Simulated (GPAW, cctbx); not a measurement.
# Reading charge transfer from structure factors

SrRePdPbO6, F-43m (no. 216), a = 8.2560 Å, b = 8.2560 Å, c = 8.2560 Å, α = 90.00°, β = 90.00°, γ = 90.00°.

| atom | mult. | x | y | z |
| --- | --- | --- | --- | --- |
| Pb1 | 4 | 1/4 | 3/4 | 3/4 |
| Re1 | 4 | 1/2 | 0 | 0 |
| Pd1 | 4 | 0 | 0 | 0 |
| Sr1 | 4 | 1/4 | 1/4 | 3/4 |
| O1 | 24 | 1/2 | 0.2300 | 0 |

The cell comes from substitution in a known structure type and wasn't matched to any measured phase.

Absolute values of the static structure factors of the conventional cell from DFT (PBE, GPAW) against free spherical atoms, in electrons:

| hkl | d (Å) | free atoms | crystal |
| --- | --- | --- | --- |
| 111 | 4.767 | 216.43 | 216.13 |
| 020 | 4.128 | 64.12 | 65.16 |
| 022 | 2.919 | 784.52 | 780.41 |
| 131 | 2.489 | 186.43 | 186.40 |
| 222 | 2.383 | 122.41 | 129.90 |
| 040 | 2.064 | 869.62 | 872.76 |
| 133 | 1.894 | 167.96 | 167.65 |
| 042 | 1.846 | 33.95 | 33.97 |
| 242 | 1.685 | 669.31 | 668.78 |
| 333 | 1.589 | 154.71 | 154.23 |

**Question.** Which way does charge move, and which reflections show it best?

Project each element's phase sum on the total phase. |F| rises if density moves to atoms that scatter in phase and falls if it moves to atoms that scatter against it; the rule is for low angles, since changes of shape take over beyond. Where all elements are in phase the terms compete, and the compactness of the donor's and the acceptor's density matters too.

| hkl | Pb in phase | Re in phase | Pd in phase | Sr in phase | O in phase | change (e) | (%) |
| --- | --- | --- | --- | --- | --- | --- | --- |
| 111 | +3.2 | +2.4 | -2.4 | -3.2 | +1.8 | -0.30 | -0.1 |
| 020 | -4.0 | +4.0 | +4.0 | -4.0 | +8.3 | +1.04 | +1.6 |
| 022 | +4.0 | +4.0 | +4.0 | +4.0 | -7.5 | -4.11 | -0.5 |
| 131 | +3.4 | +2.1 | -2.1 | -3.4 | -0.5 | -0.03 | 0.0 |
| 222 | +4.0 | -4.0 | -4.0 | +4.0 | +23.2 | +7.49 | +6.1 |
| 040 | +4.0 | +4.0 | +4.0 | +4.0 | +23.0 | +3.14 | +0.4 |
| 133 | +3.6 | +1.8 | -1.8 | -3.6 | -2.2 | -0.31 | -0.2 |
| 042 | -4.0 | +4.0 | +4.0 | -4.0 | +7.3 | +0.02 | +0.1 |

Low-angle reflections that set elements apart and change by more than 0.05 e: 111, 020, 022, 222 and 133 (131 and 042 hardly move and tell little). The signs fit a gain of density on O and a loss on Pb, Re, Pd and Sr. The best witness is 222, +6.1 %, where O enters with +23.2. The real-space density agrees: Voronoi charges Pb +0.56, Re +0.65, Pd +0.54, Sr +0.22, O -0.33 e. The shortest bond, Re–O, has Δρ = +0.07 e/Å³ at its midpoint, low for a shared bond; with the charge transfer this is a polar contact.

Wall times of the underlying runs (SrRePdPbO6), on shared hosts:

| program | run | level | atoms | k-mesh | cutoff | hardware | wall time |
| --- | --- | --- | --- | --- | --- | --- | --- |
| GPAW | relaxation | PBE | 10 | 3×3×3 | 900 eV | 4 MPI ranks of Intel Xeon Platinum 8488C (Sapphire Rapids) | 2.9 min |
| GPAW | SCF and density | PBE | 10 | 4×4×4 | 550 eV | 4 MPI ranks of Intel Xeon Platinum 8488C (Sapphire Rapids) | 24 s |
| cctbx | structure factors | – | – | – | – | 1 thread of Intel Xeon Platinum 8488C (Sapphire Rapids) | 0.31 s |

Each time is that of one step. Some steps read the files of earlier runs, which need not all be listed here.
